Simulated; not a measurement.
**Te2Mo (2H monolayer): band edges against the vacuum level**

Wanted: ionisation potential and electron affinity of Te2Mo (2H monolayer) from density functionals and G0W0.

Calculated with an electronic-structure code; density functionals and G0W0, plane waves, PAW, Coulomb interaction cut off across the vacuum.

## Step 1: Starting point

The cell holds 3 atoms: 1 Mo and 2 Te. Cell: a = 3.555 Å, b = 3.555 Å, c = 30.400 Å, α = 90.0°, β = 90.0°, γ = 120.0°. Vacuum lies along c.

The structure was relaxed with PBE. The runs that relaxed it are not among those shown. Spin-orbit coupling is left out unless a step names it. The default PAW set here is soft_1. Its files were made with PBE. The Coulomb interaction is cut off across the vacuum.

## Step 2: PBE, 6×6×1 mesh

Levels along a band path, at the cheap level, show where the edges lie and whether the meshes to come will hold them.

This step: DFT, PBE, plane waves, PAW.

input.yaml

```yaml
crystal:
  lattice:
    - [3.5551949043, 0.0, 0.0]
    - [-1.7775974521, 3.0788891025, 0.0]
    - [0.0, 0.0, 30.4]
  atoms:
    - { symbol: Mo, position: [0.3333333333, 0.6666666667, 0.5] }
    - { symbol: Te, position: [0.6666666667, 0.3333333333, 0.5594649961] }
    - { symbol: Te, position: [0.6666666667, 0.3333333333, 0.4405350039] }
  periodic: [true, true, false]
kpoints:
  mp_grid: { grid: [6, 6, 1] }
  band_path:
    path:
      - [0, 0, 0]
      - [0.5, 0, 0]
      - [0.3333333333333, 0.3333333333333, 0]
      - [0, 0, 0]
    npoints: 10
hamiltonian:
  xc: pbe
  pseudopotentials: { kind: paw, paw: { folder: "./paw" } }
scf:
  occupations: { method: fermi_dirac, width: 0.02 }
  n_extra_bands: 5
output:
  eigenvalues: true
  forces: true
  stress: true
  write_density: true
  write_potential: true
  elf: true
  volumetric_format: npy
```

Command:

```bash
$ dft run input.yaml --threads 3 --pin off --max-ram 92160MiB --backend cuda --events-out ev --progress --plain --runs-dir out --devices 1 --max-vram 13GiB
```

Numbers of over 12 decimals in the logs are rounded to 6 here.

Output:

```text
scf.n_extra_bands = 5 over 23 filled bands (N_el = 46.0): the run solves 28 bands
GPUs: using 1 of 1 available (devices: 1).
Engine: dft, x86_64-unknown-linux-gnu
Pseudopotentials: kind: paw
Pseudopotential: Mo, paw, valence charge 14, recommended cutoff 420 eV (normal), <dir>
Pseudopotential: Te, paw, valence charge 16, recommended cutoff 420 eV (normal), <dir>
Functional definition: PBE
  parameter kappa = 0.804
  parameter beta = 0.066725
  exchange = pbe_x(kappa = kappa, mu = beta*pi^2/3)
  correlation = pbe_c(beta = beta)
device memory: the entry about to start is reckoned to put 4.2 GiB on a device that reports 56.0 GiB free (of which the cap on the GPU budget leaves the run 13.0 GiB)
GPU FFT provider: cuFFT
GPU libraries: cuBLAS 13.8.2, cuFFT 12.4.0, cuSOLVER 12.3.4
Crystal: 3 atoms, lattice volume = 332.760 Å³
Basis set: ecut = 420 eV, 6407 PW (Γ), exchange–correlation on 48×48×432 points (8 copies of the dense FFT grid, shifted against one another)
Bands: 28, of which v1, the nominal top of the filled ones, is band 23 counted from 1 (22 counted from 0)
Symmetry: 12 space group operations
Space group: P-6m2 (ITA 187), of the structure as read, at distance tolerance 6.9e-5 Å
k-points: 7 of 36 (time reversal used)
Non-local potential: Mo, projectors of the file, l = 0: 3, l = 1: 2, l = 2: 2, l = 3: 1
Non-local potential: Te, projectors of the file, l = 0: 2, l = 1: 2, l = 2: 2, l = 3: 1
PAW form: soft (Blöchl's): semilocal exchange-correlation on the pseudo side does not see the compensation charge
PAW one-centre angular grid: Mo, 590 points (default); XC on 64 Gauss nodes
PAW one-centre angular grid: Te, 590 points (default); XC on 64 Gauss nodes
Initial density: superposition of atomic densities (neutral atoms: chi_scale 0, normalization atom)
Initial wavefunctions: pseudopotential atomic-orbital guess
GPU buffer pool allocated for 124416 grid points (all kernels)
GPU transforms: local potential and band sums: pruned to the plane-wave sphere, on 24×24×216
Functional: x = pbe(κ = 0.804, μ = 0.219515), c = pbe(β = 0.066725)
SCF iter   1: F=—  HF=-18917.621693 eV  |F-HF|=—  |Δ(HF+E_count)|=         —  Δρ=2.40e-2  dr2=2.66e0  ethr=3.10e-3  ⟨swp⟩=18.3  Hψ=1592  notcnv=0
preconditioner: auto → Resta (q_TF=auto, 1.962 Å⁻¹)  ε∞=2.3  [insulator: Δε(μ)=1.106 eV  Ē_g=7.557 eV  σ=0.020 eV  W_gap=1.00  n_scr=18 (ndim 8)  ℏωp=8.6 eV  f_vac=0.739  D(μ)=0.00/eV (n_scr^D=0)  ε∞_Penn≈2.3  vacuum switching on, ρ_ref=4.1e-3 e/Å³]
SCF iter   2: F=—  HF=-18917.310957 eV  |F-HF|=—  |Δ(HF+E_count)|=   3.11e-1  Δρ=1.60e-2  dr2=3.12e0  ethr=3.10e-3  ⟨swp⟩=4.0  Hψ=526  notcnv=0  defer=6
SCF iter   3: F=—  HF=-18917.026070 eV  |F-HF|=—  |Δ(HF+E_count)|=   2.85e-1  Δρ=9.75e-3  dr2=5.15e-1  ethr=3.10e-3  ⟨swp⟩=3.7  Hψ=344  notcnv=0  defer=6
SCF iter   4: F=—  HF=-18916.960229 eV  |F-HF|=—  |Δ(HF+E_count)|=   6.58e-2  Δρ=3.71e-3  dr2=5.06e-2  ethr=1.12e-3  ⟨swp⟩=3.0  Hψ=338  notcnv=0  defer=6
SCF iter   5: F=—  HF=-18916.954359 eV  |F-HF|=—  |Δ(HF+E_count)|=   5.87e-3  Δρ=5.64e-4  dr2=6.84e-4  ethr=1.10e-4  ⟨swp⟩=3.6  Hψ=414  notcnv=0  defer=6
SCF iter   6: F=—  HF=-18916.954534 eV  |F-HF|=—  |Δ(HF+E_count)|=   1.75e-4  Δρ=1.73e-4  dr2=1.37e-4  ethr=1.49e-6  ⟨swp⟩=4.1  Hψ=472  notcnv=0  defer=6
SCF iter   7: F=—  HF=-18916.954410 eV  |F-HF|=—  |Δ(HF+E_count)|=   1.24e-4  Δρ=1.76e-5  dr2=1.25e-6  ethr=2.98e-7  ⟨swp⟩=3.0  Hψ=319  notcnv=0  defer=6
SCF iter   8: F=—  HF=-18916.954676 eV  |F-HF|=—  |Δ(HF+E_count)|=   2.66e-4  Δρ=9.69e-6  dr2=4.93e-7  ethr=2.71e-9  ⟨swp⟩=3.4  Hψ=394  notcnv=0  defer=6
SCF iter   9: F=-18916.954676 eV  HF=-18916.954676 eV  |F-HF|=5.33e-9  |Δ(HF+E_count)|=   6.31e-8  Δρ=1.69e-6  dr2=1.27e-8  ethr=2.17e-10  ⟨swp⟩=26.0  Hψ=2358  notcnv=0
SCF 1 converged in 9 iterations: F = -18916.954676 eV  dr2 = 1.27e-8
[...]
device memory: the entry about to start is reckoned to put 2.9 GiB on a device that reports 56.2 GiB free (of which the cap on the GPU budget leaves the run 13.0 GiB)
NSCF: frozen V_eff on 31 k-points
SCF converged after 9 iterations
Free energy (F): -18916.954676 eV
Harris-Foulkes:  -18916.954676 eV  (|F-HF|=5.33e-9)
Internal energy: -18916.954676 eV  (E = F + TS)
E sigma→0 (E₀):  -18916.954676 eV
Fermi energy:    -4.330927 eV
--- Per-component energies (eV) ---
  E_band       = -1360.273487
  E_kinetic    = 766.196218
  E_local      = -104852.163950  (includes V_loc(G=0)·N_el)
  E_nonlocal   = 282.394134
  E_hartree    = 51910.058109
  E_xc         = -420.260147
  E_vxc        = -422.434803  (∫ρ·V_xc dr)
  E_paw        = -12556.117654  (= ΣΔE_a)
  E_vpaw       = -954.374136  (= ΣTr[D̂ρ^β])
  E_aug_tail   = 0.000227  (compensation charges beyond the density's cutoff)
  E_ewald      = 45952.938387
  E_smearing   = -0.000000  (= −TS)
  E_closure    = -0.000000  (closes the sum)
  Σ components = -18916.954676   (vs F -18916.954676, Δ=0.00e0)
--- Forces (eV/Å), atoms counted from 1 ---
  atom   1  Mo     0.00000000     0.00000000     0.00000000
  atom   2  Te    -0.00000000    -0.00000000     0.00523506
  atom   3  Te     0.00000000    -0.00000000    -0.00523506
  max |Σ_I F_I| component: 1.85e-17 eV/Å
--- 2D stress c σ (N/m, compression-positive) ---
       -0.009572       0.000000       0.000000
       -0.000000      -0.009572      -0.000000
        0.000000       0.000000       0.000000
  P = ½ c Tr σ = -0.0096 N/m
--- Band table (eV; the first three rows and the last of 7) ---
  k-point 0: bands = [... 19 lower, -6.5067, -5.7415, -5.7415, -5.3202, -1.8290 (-1.8290°), -1.8290 (-1.8290°), -1.5580, -1.5580, ... 1 higher]
  k-point 1: bands = [... 19 lower, -6.2120, -6.1748, -5.6897, -5.4119, -2.9213, -2.7118, -2.2270, -1.5691, ... 1 higher]
  k-point 2: bands = [... 19 lower, -6.8530, -6.3080, -5.8113, -5.5523, -3.3993, -3.1472, -2.2452, -1.2979, ... 1 higher]
  k-point 6: bands = [... 19 lower, -7.7806, -7.7754, -6.5923, -4.8687, -3.7932, -2.9894, -2.3713, -0.8667, ... 1 higher]
  ° read free of the cell's end (the report's vacuum.weakly_bound_levels)
```

Elapsed: 21 s, on 1 × NVIDIA H100 80GB HBM3 (shared by 6 runs) with 3 threads of AMD EPYC 7R13 (Zen 3), shared host; peak memory 1 GiB; 5.8 s of CPU time.

Numbers from this step:

* filled bands: 23
* gap: 1.076 eV
* valence top at: K
* conduction bottom at: K
* least direct gap: 1.076 eV
* cell height: 30.40 Å
* thickness between outer atoms: 3.615 Å
* ionisation potential (top face): 4.869 eV
* electron affinity (top face): 3.793 eV

The gap is direct, at (0.333, 0.333, 0.000).

The planar mean of the electrostatic potential energy by height above the sheet's middle:

height above the sheet's middle (Å), planar mean of the electrostatic potential energy (eV) and a bar from the least value:
```
       -6        0.0 ##############################
       -5        0.0 ##############################
       -4       -0.1 ##############################
       -3       -2.4 ##########################
       -2      -11.2 ############
       -1      -10.0 ##############
        0      -18.4 
        1      -10.0 ##############
        2      -11.2 ############
        3       -2.4 ##########################
        4       -0.1 ##############################
        5        0.0 ##############################
        6        0.0 ##############################
```

## Step 3: r2SCAN, 9×9×1 mesh

r2SCAN sits between gradient functionals and hybrids in what it does to gaps, at little more than semilocal cost.

This step: DFT, r2SCAN, plane waves, PAW.

input.yaml

```yaml
crystal:
  lattice:
    - [3.5551949043, 0.0, 0.0]
    - [-1.7775974521, 3.0788891025, 0.0]
    - [0.0, 0.0, 30.4]
  atoms:
    - { symbol: Mo, position: [0.3333333333, 0.6666666667, 0.5] }
    - { symbol: Te, position: [0.6666666667, 0.3333333333, 0.5594649961] }
    - { symbol: Te, position: [0.6666666667, 0.3333333333, 0.4405350039] }
  periodic: [true, true, false]
kpoints:
  mp_grid: { grid: [9, 9, 1] }
  band_path:
    path: [[0.0, 0.0, 0.0], [0.5, 0.0, 0.0], [0.3333333333, 0.3333333333, 0.0]]
    npoints: 1
hamiltonian:
  xc: r2scan
  pseudopotentials: { kind: paw, paw: { folder: "./paw" } }
scf:
  occupations: { method: fixed }
  n_extra_bands: 5
output:
  eigenvalues: true
  forces: true
  stress: true
```

Output:

```text
[...]
GPUs: using 1 of 1 available (devices: 1).
[...]
GPU FFT provider: cuFFT
GPU libraries: cuBLAS 13.8.2, cuFFT 12.4.0, cuSOLVER 12.3.4
Crystal: 3 atoms, lattice volume = 332.760 Å³
Basis set: ecut = 500 eV, 8523 PW (Γ), exchange–correlation on 108×108×900 points (64 copies of the dense FFT grid, shifted against one another)
Bands: 28, of which v1, the nominal top of the filled ones, is band 23 counted from 1 (22 counted from 0)
Symmetry: 12 space group operations
[...]
k-points: 12 of 81 (time reversal used)
[...]
GPU buffer pool allocated for 164025 grid points (all kernels)
GPU transforms: local potential: pruned to the plane-wave sphere, on 25×25×225; band sums: pruned to the plane-wave sphere, on 27×27×225
[...]
--- Forces (eV/Å), atoms counted from 1 ---
  atom   1  Mo     0.00000000     0.00000000     0.00000000
  atom   2  Te     0.00000000    -0.00000000    -0.23122068
  atom   3  Te     0.00000000    -0.00000000     0.23122068
  max |Σ_I F_I| component: 1.85e-17 eV/Å
--- 2D stress c σ (N/m, compression-positive) ---
       -0.248392       0.000000       0.000000
        0.000000      -0.248392       0.000000
        0.000000       0.000000       0.000000
  P = ½ c Tr σ = -0.2484 N/m
--- Band table (eV; the first three rows and the last of 12) ---
  k-point 0: bands = [... 19 lower, -6.7770, -5.9858, -5.9858, -5.4868, -1.8616 (-1.8616°), -1.8616 (-1.8616°), -1.5726, -1.5726, ... 1 higher]
  k-point 1: bands = [... 19 lower, -6.6378, -6.2118, -5.8780, -5.5144, -2.4146, -2.3805, -1.9283, -1.7174, ... 1 higher]
  k-point 2: bands = [... 19 lower, -6.6995, -6.2652, -6.1532, -5.7328, -3.2955, -2.7107, -2.6302, -1.4621, ... 1 higher]
  k-point 11: bands = [... 19 lower, -8.1310, -8.1168, -6.9029, -5.0146, -3.8614, -3.0088, -2.3909, -0.7870, ... 1 higher]
  ° read free of the cell's end (the report's vacuum.weakly_bound_levels)
[key lines of the parts left out:]
SCF converged after 9 iterations
Free energy (F): -18958.279980 eV
Fermi energy:    -5.014598 eV
```

The job ended after 23 s (1 × NVIDIA H100 80GB HBM3 (shared by 6 runs) with 3 threads; peak memory 1.4 GiB; 6.6 s of CPU time).

This step gave:

```
gap                             : 1.153 eV
valence top at                  : K
conduction bottom at            : K
least direct gap                : 1.153 eV
cell height                     : 30.4 Å
thickness between outer atoms   : 3.615 Å
ionisation potential (top face) : 5.015 eV
electron affinity (top face)    : 3.861 eV
```

The gap stands +0.08 eV against PBE.

## Step 4: HSE06, 6×6×1 mesh

The screened hybrid is the usual rung above semilocal functionals: a quarter of exact exchange, cut off beyond a few ångström.

This step: DFT, HSE06, plane waves, PAW.

Changes to input.yaml since step 3:

```diff
@@ -11,3 +11,3 @@
 kpoints:
-  mp_grid: { grid: [9, 9, 1] }
+  mp_grid: { grid: [6, 6, 1] }
   band_path:
@@ -16,3 +16,3 @@
 hamiltonian:
-  xc: r2scan
+  xc: hse06
   pseudopotentials: { kind: paw, paw: { folder: "./paw" } }
@@ -21,5 +21,4 @@
   n_extra_bands: 5
+  convergence: { dr2_threshold: 1.0e-10 }
 output:
   eigenvalues: true
-  forces: true
-  stress: true
```

Output:

```text
[...]
GPUs: using 1 of 1 available (devices: 1).
[...]
davidson cushion auto → on  (no smearing: the cushion is to keep the highest requested band from converging to the state above it; pin scf.eigensolver.cushion to override)
[...]
GPU FFT provider: cuFFT
GPU libraries: cuBLAS 13.8.2, cuFFT 12.4.0, cuSOLVER 12.3.4
Crystal: 3 atoms, lattice volume = 332.760 Å³
Basis set: ecut = 420 eV, 6407 PW (Γ)
[...]
k-point 0: bands = [... 19 lower, -7.1575, -6.2179, -6.2179, -5.7292, -1.5730, -1.5730, -1.2568, -1.2568, ... 1 higher]
  k-point 1: bands = [... 19 lower, -6.8116, -6.7126, -6.1969, -5.8450, -2.7266, -2.4931, -2.0059, -1.2651, ... 1 higher]
  k-point 2: bands = [... 19 lower, -7.4888, -6.8934, -6.2965, -6.0471, -3.2410, -3.0061, -1.9808, -0.9433, ... 1 higher]
  k-point 6: bands = [... 19 lower, -8.5457, -8.4973, -7.2379, -5.1959, -3.7031, -2.8044, -2.0885, -0.4192, ... 1 higher]
  the weakly bound empty levels are not read free of the cell's end (exact_exchange)
[key lines of the parts left out:]
Free energy (F): -18927.760559 eV
Fermi energy:    -5.195935 eV
```

It took 33 s on 1 × NVIDIA H100 80GB HBM3 (shared by 6 runs) with 3 threads; peak memory 1.5 GiB.

Numbers from this step:

```
gap                             : 1.493 eV
valence top at                  : K
conduction bottom at            : K
least direct gap                : 1.493 eV
ionisation potential (top face) : 5.196 eV
electron affinity (top face)    : 3.703 eV
```

The gap stands +0.42 eV against PBE.

## Step 5: PBE0, 6×6×1 mesh

PBE0 differs from HSE06 by long-range exchange, so the pair shows what that tail is worth.

This step: DFT, PBE0, plane waves, PAW.

Changes to input.yaml since step 4:

```diff
@@ -16,3 +16,3 @@
 hamiltonian:
-  xc: hse06
+  xc: pbe0
   pseudopotentials: { kind: paw, paw: { folder: "./paw" } }
@@ -21,3 +21,2 @@
   n_extra_bands: 5
-  convergence: { dr2_threshold: 1.0e-10 }
 output:
```

Output:

```text
[...]
GPUs: using 1 of 1 available (devices: 1).
[...]
GPU FFT provider: cuFFT
GPU libraries: cuBLAS 13.8.2, cuFFT 12.4.0, cuSOLVER 12.3.4
Crystal: 3 atoms, lattice volume = 332.760 Å³
Basis set: ecut = 420 eV, 6407 PW (Γ)
Bands: 28, of which v1, the nominal top of the filled ones, is band 23 counted from 1 (22 counted from 0)
Symmetry: 12 space group operations
[...]
k-points: 7 of 36 (time reversal used)
[...]
k-point 0: bands = [... 19 lower, -7.5445, -6.5644, -6.5644, -6.0954, -1.2160, -1.2160, -0.8792, -0.8792, ... 1 higher]
  k-point 1: bands = [... 19 lower, -7.1916, -7.0697, -6.5414, -6.2042, -2.3759, -2.1560, -1.6437, -0.8971, ... 1 higher]
  k-point 2: bands = [... 19 lower, -7.8605, -7.2594, -6.6641, -6.3975, -2.8849, -2.6673, -1.6272, -0.5691, ... 1 higher]
  k-point 6: bands = [... 19 lower, -8.9326, -8.8810, -7.6108, -5.5280, -3.3824, -2.4596, -1.7083, -0.0332, ... 1 higher]
  the weakly bound empty levels are not read free of the cell's end (exact_exchange)
[key lines of the parts left out:]
Free energy (F): -18925.661500 eV
Fermi energy:    -5.527980 eV
```

Run time: 60 s. Hardware: 1 × NVIDIA H100 80GB HBM3 (shared by 6 runs) with 3 threads; peak memory 1.6 GiB.

This step gave:

- gap: 2.146 eV
- valence top at: K
- conduction bottom at: K
- least direct gap: 2.146 eV
- ionisation potential (top face): 5.528 eV
- electron affinity (top face): 3.382 eV

The gap stands +1.07 eV against PBE.

## Step 6: G0W0@PBE, 166 bands, 9×9×1 mesh

G0W0 replaces the xc potential by the self-energy, built once from these orbitals. Only a window of levels is corrected, while the sums run over the empty bands that the input names.

This step: G0W0 on PBE, plane waves, PAW.

input.yaml

```yaml
crystal:
  lattice:
    - [3.5551949043, 0.0, 0.0]
    - [-1.7775974521, 3.0788891025, 0.0]
    - [0.0, 0.0, 30.4]
  atoms:
    - { symbol: Mo, position: [0.3333333333, 0.6666666667, 0.5] }
    - { symbol: Te, position: [0.6666666667, 0.3333333333, 0.5594649961] }
    - { symbol: Te, position: [0.6666666667, 0.3333333333, 0.4405350039] }
  periodic: [true, true, false]
kpoints:
  mp_grid: { grid: [9, 9, 1] }
hamiltonian:
  xc: pbe
  pseudopotentials: { kind: paw, paw: { folder: "./paw" } }
scf:
  occupations: { method: fixed }
gw:
  n_empty_bands: 143
  ecut_chi: 33.0
  qp_bands: [v2, c2]
  qp_kpoints: band_edges
  screening: { model: contour_deformation }
```

Output:

```text
GPUs: using 1 of 1 available (devices: 1).
[...]
GPU FFT provider: cuFFT
GPU libraries: cuBLAS 13.8.2, cuFFT 12.4.0, cuSOLVER 12.3.4
Crystal: 3 atoms, lattice volume = 332.760 Å³
Basis set: ecut = 420 eV, 6407 PW (Γ)
Bands: 28, of which v1, the nominal top of the filled ones, is band 23 counted from 1 (22 counted from 0)
Symmetry: 12 space group operations
[...]
k-points: 12 of 81 (time reversal used)
[...]
9    25     -3.1999   -15.5152    -3.8837   -20.4108  0.6797    -2.0682    -2.1881  root ?
[...]
11    22     -6.5917   -18.2949     2.3207   -16.1484  0.6858    -6.4191    -6.4174  root
    11    23     -4.8689   -18.2106     0.5911   -18.1092  0.6975    -4.3850    -4.3791  root
    11    24     -3.7915   -15.3758    -3.2120   -19.5789  0.6939    -2.7261    -2.8004  root
    11    25     -2.9885   -12.8840    -3.4047   -17.1974  0.7140    -2.0220    -2.0798  root
[key lines of the parts left out:]
SCF converged after 10 iterations
Free energy (F): -18916.956360 eV
Fermi energy:    -4.868881 eV
```

Elapsed: 39 s, on 1 × NVIDIA H100 80GB HBM3 (shared by 6 runs) with 3 threads; peak memory 1.4 GiB.

Numbers from this step:

```
bands summed                                 : 166
plane waves in the screening matrix          : 155
G0W0 gap on the mesh                         : 1.579 eV
k of the valence top                         : 0.3333, 0.3333, 0
k of the conduction bottom                   : 0.3333, 0.3333, 0
starting gap on the mesh                     : 1.077 eV
least direct G0W0 gap on the computed points : 1.579 eV
```

The gap on the mesh goes from 1.08 eV to 1.58 eV, a correction of +0.50 eV. Between the two edge states, bare exchange in place of the xc potential would open the gap by 4.30 eV, and correlation takes back 3.80 eV.

(Part 1 of 2 ends here.)

[Paths, hosts, dates, memory and timing lines, banners, echoed tables and standing remarks are left out of the program output.]

[Logs are printed without paths, hosts, clocks, repeated set-up lines and the standing remarks that a program may print on its own settings, such as how far it seeks lower states.]

[Runs of the session that timed out or met a known fault of the program may be left out.]

[Cells called generated may have been cut or substituted from an entry of the Crystallography Open Database or the Materials Project.]

[Hosts, paths, dates, database ids (printed as entryN), source tags and the programs' standing remarks are cut or masked in the printed files.]
